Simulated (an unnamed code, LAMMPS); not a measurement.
# A frame of liquid Al2O3 from 3000 K, run at 400 K (125 atoms) in motion, part 2 of 3

How do the atoms of a frame of liquid Al2O3 from 3000 K, run at 400 K (125 atoms) move, and what local order do they keep?

unnamed code; Kohn-Sham DFT, RPBE, PAW (set soft_2), plane waves.

The cell: 50 Al and 75 O. The network of bonds at the start is that of the classical potential that made the cell. The cell was made at 3000 K but the dynamics is set to 400 K: the trajectory isn't one at 3000 K. The Brillouin zone is sampled at Γ only, in a cell whose shortest periodic width is 12 Å.

So far. Step 3 (Single point at the start): The r.m.s. force component of 3.0 eV/Å sets the starting point.

## 4. Dynamics started at 400 K

A Langevin thermostat couples each atom to a heat bath, at the price of damped dynamics. The time step is 1.0 fs.

The input, input.yaml:

```yaml
crystal:
  lattice:
    - [11.5042, 0.0, 0.0]
    - [0.0, 11.5042, 0.0]
    - [0.0, 0.0, 11.5042]
  atoms:
    [... the 125 atom lines of step 3 ...]
kpoints:
  mp_grid: { grid: [1, 1, 1] }
hamiltonian:
  xc: rpbe
scf:
  occupations: { method: fermi_dirac, width: 0.259 }
output:
  forces: true
md:
  timestep: 1.0
  n_steps: 210
  ensemble: nvt_langevin
  temperature: 400
  initial_velocities: maxwell_boltzmann
  seed: 4661
```

Started as:

```console
> dft run input.yaml --threads 4 --pin off --max-ram 8192MiB --backend cpu --events-out ev --progress --plain --runs-dir out
```

Numbers of over 12 decimals in the logs are rounded to 6 here.

The program printed:

```text
Warning: md: disabling space-group detection — thermal motion breaks the input geometry's symmetry, so no spatial operation reduces the k-mesh or symmetrises the density; time reversal is kept, so that k and −k are solved as one point where they differ and the mesh holds both, and exact exchange and, on two spinor components, a DFT+U term hold to it where the run has them: [...]
[...]
Crystal: 125 atoms, lattice volume = 1522.542 Å³
Basis set: ecut = 420 eV, 29711 PW (Γ), exchange–correlation on 160×160×160 points (8 copies of the dense FFT grid, shifted against one another)
Bands: 452, of which v1, the nominal top of the filled ones, is band 300 counted from 1 (299 counted from 0)
Symmetry: 1 space group operations
k-points: 1
[...]
SCF iter   1: F=—  HF=-69791.891078 eV  |F-HF|=—  |Δ(HF+E_count)|=         —  Δρ=5.99e-3  dr2=7.59e-1  ethr=1.77e-3  ⟨swp⟩=5.0  Hψ=1946  notcnv=0  defer=46
[...]
SCF iter  11: F=-69791.794437 eV  HF=-69791.794437 eV  |F-HF|=1.60e-8  |Δ(HF+E_count)|=   5.22e-8  Δρ=1.19e-6  dr2=2.05e-8  ethr=1.67e-11  ⟨swp⟩=4.0  Hψ=1070  notcnv=0
SCF 1 converged in 11 iterations: F = -69791.794437 eV  dr2 = 2.05e-8
[...]
md step     0: t =     0.00 fs  T =   396.8 K  F+E_penalty+E_count = -69791.79443725 eV  E_kin = 6.411296 eV  (11 SCF iters)
[...]
md step     1: t =     1.00 fs  T =   412.8 K  F+E_penalty+E_count = -69792.12626983 eV  E_kin = 6.669626 eV  (8 SCF iters)
[...]
md step     2: t =     2.00 fs  T =   525.1 K  F+E_penalty+E_count = -69793.84810757 eV  E_kin = 8.483799 eV  (9 SCF iters)
md step     3: t =     3.00 fs  T =   679.0 K  F+E_penalty+E_count = -69796.60262605 eV  E_kin = 10.971297 eV  (9 SCF iters)
md step     4: t =     4.00 fs  T =   875.0 K  F+E_penalty+E_count = -69799.95065644 eV  E_kin = 14.138464 eV  (9 SCF iters)
md step     5: t =     5.00 fs  T =  1080.7 K  F+E_penalty+E_count = -69803.46885175 eV  E_kin = 17.462094 eV  (6 SCF iters)
md step     6: t =     6.00 fs  T =  1255.9 K  F+E_penalty+E_count = -69806.81196129 eV  E_kin = 20.291855 eV  (6 SCF iters)
md step     7: t =     7.00 fs  T =  1391.4 K  F+E_penalty+E_count = -69809.77095023 eV  E_kin = 22.481449 eV  (6 SCF iters)
md step     8: t =     8.00 fs  T =  1523.2 K  F+E_penalty+E_count = -69812.25333906 eV  E_kin = 24.610723 eV  (6 SCF iters)
md step     9: t =     9.00 fs  T =  1623.2 K  F+E_penalty+E_count = -69814.24094746 eV  E_kin = 26.227190 eV  (6 SCF iters)
md step    10: t =    10.00 fs  T =  1690.4 K  F+E_penalty+E_count = -69815.75726917 eV  E_kin = 27.313231 eV  (10 SCF iters)
md step    11: t =    11.00 fs  T =  1749.5 K  F+E_penalty+E_count = -69816.87137924 eV  E_kin = 28.267969 eV  (7 SCF iters)
md step    12: t =    12.00 fs  T =  1774.4 K  F+E_penalty+E_count = -69817.68293208 eV  E_kin = 28.669444 eV  (7 SCF iters)
md step    13: t =    13.00 fs  T =  1761.5 K  F+E_penalty+E_count = -69818.29363922 eV  E_kin = 28.461922 eV  (7 SCF iters)
md step    14: t =    14.00 fs  T =  1773.0 K  F+E_penalty+E_count = -69818.81054395 eV  E_kin = 28.647350 eV  (7 SCF iters)
md step    15: t =    15.00 fs  T =  1755.4 K  F+E_penalty+E_count = -69819.29291995 eV  E_kin = 28.362221 eV  (7 SCF iters)
md step    16: t =    16.00 fs  T =  1772.0 K  F+E_penalty+E_count = -69819.79717908 eV  E_kin = 28.631709 eV  (7 SCF iters)
md step    17: t =    17.00 fs  T =  1771.1 K  F+E_penalty+E_count = -69820.36136247 eV  E_kin = 28.616625 eV  (7 SCF iters)
md step    18: t =    18.00 fs  T =  1785.9 K  F+E_penalty+E_count = -69820.98461470 eV  E_kin = 28.856181 eV  (6 SCF iters)
md step    19: t =    19.00 fs  T =  1785.9 K  F+E_penalty+E_count = -69821.66263788 eV  E_kin = 28.855586 eV  (7 SCF iters)
md step    20: t =    20.00 fs  T =  1802.1 K  F+E_penalty+E_count = -69822.38661848 eV  E_kin = 29.118025 eV  (10 SCF iters)
md step    21: t =    21.00 fs  T =  1823.3 K  F+E_penalty+E_count = -69823.10608738 eV  E_kin = 29.460507 eV  (7 SCF iters)
md step    22: t =    22.00 fs  T =  1811.3 K  F+E_penalty+E_count = -69823.77308181 eV  E_kin = 29.266406 eV  (6 SCF iters)
md step    23: t =    23.00 fs  T =  1816.9 K  F+E_penalty+E_count = -69824.35491092 eV  E_kin = 29.356538 eV  (7 SCF iters)
[...]
md step   203: t =   203.00 fs  T =   665.1 K  F+E_penalty+E_count = -69853.29163756 eV  E_kin = 10.746632 eV  (6 SCF iters)
md step   204: t =   204.00 fs  T =   660.2 K  F+E_penalty+E_count = -69853.26119799 eV  E_kin = 10.667231 eV  (6 SCF iters)
md step   205: t =   205.00 fs  T =   669.1 K  F+E_penalty+E_count = -69853.22292376 eV  E_kin = 10.811174 eV  (6 SCF iters)
md step   206: t =   206.00 fs  T =   658.5 K  F+E_penalty+E_count = -69853.19450658 eV  E_kin = 10.640465 eV  (7 SCF iters)
md step   207: t =   207.00 fs  T =   656.1 K  F+E_penalty+E_count = -69853.18323275 eV  E_kin = 10.600410 eV  (6 SCF iters)
md step   208: t =   208.00 fs  T =   643.2 K  F+E_penalty+E_count = -69853.19337752 eV  E_kin = 10.391996 eV  (6 SCF iters)
md step   209: t =   209.00 fs  T =   647.5 K  F+E_penalty+E_count = -69853.22905347 eV  E_kin = 10.462159 eV  (6 SCF iters)
[...]
md step   210: t =   210.00 fs  T =   644.1 K  F+E_penalty+E_count = -69853.28634754 eV  E_kin = 10.406933 eV  (9 SCF iters)
SCF converged after 9 iterations
Free energy (F): -69853.286348 eV
[...]
Internal energy: -69853.114767 eV  (E = F + TS)
E sigma→0 (E₀):  -69853.200557 eV
Entropy (-TS):   -0.171581 eV (-1.373 meV/atom)
Fermi energy:    6.171657 eV
[...]
--- Forces (eV/Å), atoms counted from 1 ---
  atom   1  Al     1.45190506     0.70762327    -3.12315164
  atom   2  Al     0.39086957    -2.40315307     2.15174535
  atom   3  Al     0.61940860    -1.69920768     1.32667619
  atom   4  Al    -2.11351472     1.71358335    -0.22948636
  atom   5  Al    -0.02962172     0.30280790     0.25194300
  atom   6  Al    -1.34618432     2.26568709    -0.34789947
  atom   7  Al     2.28737103    -0.46272199    -3.14894475
  atom   8  Al     0.89485374     0.63384997    -1.07491094
  atom   9  Al     1.22885486     1.38627035    -1.23509747
  atom  10  Al    -0.45647453     0.02096183     0.67526341
  atom  11  Al     0.78523353     0.43418403    -0.61845391
  atom  12  Al    -1.14660017     1.35454706     0.49313237
  atom  13  Al     0.20488983    -1.32278490     0.50219493
  atom  14  Al    -0.15589860    -0.69023321    -0.01169195
[...]
atom 124  O     -0.04681260     0.64330753     0.58477621
  atom 125  O      0.48682710     0.92567670     0.26435416
  max |Σ_I F_I| component: 1.25e-4 eV/Å
--- MD trajectory: 210 steps, t = 0.0 → 210.0 fs ---
  final state: T = 644.1 K   F+E_penalty+E_count = -69853.28634754 eV   E_kin = 10.406933 eV
```

Wall time 53 min (4 threads of Arm Neoverse V1, shared host); peak memory 2.3 GiB; 3.4 h of CPU time.

The program notes that it switched symmetry off.

Rows from the run:

| time (fs) | T (K) | potential (meV/atom) |
| --- | --- | --- |
| 0.0 | 397 | 0.0 |
| 14.0 | 1773 | -216.1 |
| 28.0 | 1761 | -268.9 |
| 42.0 | 1551 | -289.0 |
| 56.0 | 1463 | -325.2 |
| 70.0 | 1360 | -346.3 |
| 84.0 | 1300 | -375.1 |
| 98.0 | 1217 | -394.6 |
| 112.0 | 1166 | -417.4 |
| 126.0 | 1000 | -422.5 |
| 140.0 | 962 | -443.3 |
| 154.0 | 904 | -464.4 |
| 168.0 | 835 | -475.8 |
| 182.0 | 840 | -495.1 |
| 196.0 | 688 | -487.3 |
| 210.0 | 644 | -491.9 |

Mean square displacement from the first frame to the last: Al 0.46 Å², O 0.59 Å².

Mean square displacement against time lag:

| time lag (fs) | Al (Å²) | O (Å²) |
| --- | --- | --- |
| 1.0 | 1.1e-4 | 1.8e-4 |
| 5.0 | 0.00270 | 0.00445 |
| 9.0 | 0.00850 | 0.0139 |
| 14.0 | 0.0194 | 0.0309 |
| 18.0 | 0.0302 | 0.0469 |
| 22.0 | 0.0420 | 0.0634 |
| 27.0 | 0.0576 | 0.0834 |
| 31.0 | 0.0701 | 0.0984 |
| 35.0 | 0.0827 | 0.113 |
| 40.0 | 0.0982 | 0.130 |
| 44.0 | 0.111 | 0.143 |
| 48.0 | 0.123 | 0.156 |
| 53.0 | 0.138 | 0.173 |
| 57.0 | 0.150 | 0.185 |
| 61.0 | 0.161 | 0.198 |
| 66.0 | 0.175 | 0.213 |
| 70.0 | 0.186 | 0.224 |
| 74.0 | 0.196 | 0.236 |
| 79.0 | 0.208 | 0.250 |
| 83.0 | 0.216 | 0.263 |
| 87.0 | 0.224 | 0.276 |
| 92.0 | 0.234 | 0.292 |
| 96.0 | 0.241 | 0.306 |
| 100.0 | 0.249 | 0.319 |
| 105.0 | 0.258 | 0.335 |

Over the second half of 210 fs the temperature averages 894 K, falling from about 1090 to 694 K (means over the first and last quarter of that half). From first frame to last O has the largest mean square displacement, 0.59 Å² at the end; the farthest move is 1.96 Å. The mean temperature of 894 K lies well off the 400 K of the input, so the thermostat hasn't yet brought the run to equilibrium. The count of bonds goes from 212 in the first frame to 223 in the last, by one set of cutoffs: 16 pairs passed out of them and 27 came within. The run spans 0.21 ps, too short for its means to be equilibrium values.

## 5. Distances and neighbours late in the run

The g(r) is a mean over the second half; what follows it is taken at the last frame.

Bonds before and after, by the cutoffs listed below:

| pair | bonds before | bonds after | mean before (Å) | mean after (Å) | spread before (Å) | spread after (Å) |
| --- | --- | --- | --- | --- | --- | --- |
| O-Al | 212 | 223 | 1.886 | 1.885 | 0.247 | 0.163 |

Density 2.78 g/cm³, 12.18 Å³ an atom.

Mean of 15 frames. g(r), total and by pair (bins of 0.2 Å):

| r (Å) | total | O-O | O-Al | Al-Al |
| --- | --- | --- | --- | --- |
| 1.60 | 0.34 | 0.00 | 0.71 | 0.00 |
| 1.80 | 3.16 | 0.00 | 6.58 | 0.00 |
| 2.00 | 1.13 | 0.00 | 2.36 | 0.00 |
| 2.20 | 0.17 | 0.02 | 0.35 | 0.00 |
| 2.40 | 0.31 | 0.58 | 0.20 | 0.00 |
| 2.60 | 0.80 | 1.76 | 0.15 | 0.59 |
| 2.80 | 1.19 | 2.38 | 0.24 | 1.34 |
| 3.00 | 1.28 | 2.17 | 0.43 | 1.82 |
| 3.20 | 1.18 | 1.39 | 0.63 | 2.35 |
| 3.40 | 1.02 | 0.92 | 0.76 | 2.01 |
| 3.60 | 0.94 | 0.73 | 1.04 | 1.08 |
| 3.80 | 0.90 | 0.59 | 1.27 | 0.50 |
| 4.00 | 0.94 | 0.56 | 1.37 | 0.51 |
| 4.20 | 1.02 | 0.61 | 1.42 | 0.72 |
| 4.40 | 1.06 | 0.74 | 1.42 | 0.71 |
| 4.60 | 1.02 | 0.85 | 1.24 | 0.75 |
| 4.80 | 1.02 | 1.13 | 0.96 | 0.91 |
| 5.00 | 1.01 | 1.21 | 0.84 | 1.06 |
| 5.20 | 1.02 | 1.38 | 0.73 | 1.08 |
| 5.40 | 0.98 | 1.28 | 0.69 | 1.17 |
| 5.60 | 1.02 | 1.19 | 0.80 | 1.29 |

Bonds by pair of elements; cutoffs follow the first minimum of g(r), held within bounds set by covalent radii, and pairs that aren't listed don't count as bonded:

| pair A-B | cutoff (Å) | bonds | mean length (Å) | spread (Å) | shortest (Å) | B about A | A about B |
| --- | --- | --- | --- | --- | --- | --- | --- |
| O-Al | 2.49 | 223 | 1.89 | 0.163 | 1.64 | 2.97 | 4.46 |

How many atoms have how many bonded neighbours:

| element | mean | 2 | 3 | 4 | 5 | 6 |
| --- | --- | --- | --- | --- | --- | --- |
| Al | 4.46 | 0 | 1 | 27 | 20 | 2 |
| O | 2.97 | 10 | 57 | 8 | 0 | 0 |

Bond angles, per cent of each kind in bins of 5°:

| angle (°) | O-Al-O | Al-O-Al |
| --- | --- | --- |
| 60–65 | 0.3 | 0.0 |
| 65–70 | 1.0 | 0.0 |
| 70–75 | 2.0 | 0.0 |
| 75–80 | 4.8 | 0.9 |
| 80–85 | 8.1 | 3.1 |
| 85–90 | 8.6 | 5.7 |
| 90–95 | 9.9 | 8.3 |
| 95–100 | 9.1 | 11.4 |
| 100–105 | 7.3 | 3.9 |
| 105–110 | 10.6 | 5.7 |
| 110–115 | 9.1 | 13.1 |
| 115–120 | 7.6 | 8.3 |
| 120–125 | 4.3 | 10.0 |
| 125–130 | 3.0 | 6.1 |
| 130–135 | 3.0 | 6.6 |
| 135–140 | 1.3 | 5.2 |
| 140–145 | 1.3 | 2.2 |
| 145–150 | 0.8 | 3.5 |
| 150–155 | 1.5 | 3.5 |
| 155–160 | 2.5 | 0.4 |
| 160–165 | 1.8 | 0.9 |
| 165–170 | 1.3 | 0.9 |
| 170–175 | 0.5 | 0.0 |
| 175–180 | 0.3 | 0.4 |

Bond angles (no mean is given where the spread exceeds 20°):

| angle | count | mean (°) | spread (°) |
| --- | --- | --- | --- |
| O-Al-O | 395 | - | - |
| Al-O-Al | 229 | - | - |

Oxygen atoms by the number of network formers (Si, P, Ge, B, Al, As, Ga) bound to them:

| network formers bound to O | O atoms | per cent |
| --- | --- | --- |
| 0 | 0 | 0 |
| 1 | 0 | 0 |
| 2 | 10 | 13.3 |
| 3 | 57 | 76 |
| 4 | 8 | 10.7 |

Network units: each former by its oxygen neighbours and how many of them bridge to another former:

| former | O neighbours | bridging O | atoms |
| --- | --- | --- | --- |
| Al | 3 | 3 | 1 |
| Al | 4 | 4 | 27 |
| Al | 5 | 5 | 20 |
| Al | 6 | 6 | 2 |

Bond length by coordination (bonds to H left out):

| element | coordination | atoms | mean bond length (Å) |
| --- | --- | --- | --- |
| Al | 3 | 1 | 1.75 |
| Al | 4 | 27 | 1.83 |
| Al | 5 | 20 | 1.93 |
| Al | 6 | 2 | 2.04 |
| O | 2 | 10 | 1.77 |
| O | 3 | 57 | 1.87 |
| O | 4 | 8 | 2.02 |

Rings of the network by King's shortest-path rule, up to 12 atoms, one path for each pair of neighbours; H, halogens, alkali and alkaline-earth atoms are left out, and the last column divides by all other atoms, bonded or not:

| ring size (atoms) | rings | per network atom |
| --- | --- | --- |
| 4 | 36 | 0.288 |
| 6 | 75 | 0.6 |
| 8 | 96 | 0.768 |
| 10 | 34 | 0.272 |
| 12 | 3 | 0.024 |

First main peaks of g(r), for some of the pairs, lie near 2.8 Å (O-O), 1.8 Å (O-Al) and 3.2 Å (Al-Al). Counting bonds as in the table, 54 % of Al atoms have 4 and 76 % of O atoms have 3 bonded neighbours. 13 % of the oxygens bridge two formers (Al) and 0 % are non-bridging; 76 % join three; 11 % join four. The commonest Al unit has 4 oxygens, 4 of them shared with other formers (27 of 50 atoms). Bonds at O atoms with 2 neighbours average 1.77 Å, against 2.02 Å at those with 4. Rings of 8 atoms are the most common (39 % of those counted); sizes run from 4 to 12, where the search stops.

[end of part 2 of 3]

[Logs are printed without paths, hosts, clocks, repeated set-up lines and the standing remarks that a program may print on its own settings, such as how far it seeks lower states.]

[Hosts, paths, dates, database ids (printed as entryN), source tags and the programs' standing remarks are cut or masked in the printed files.]
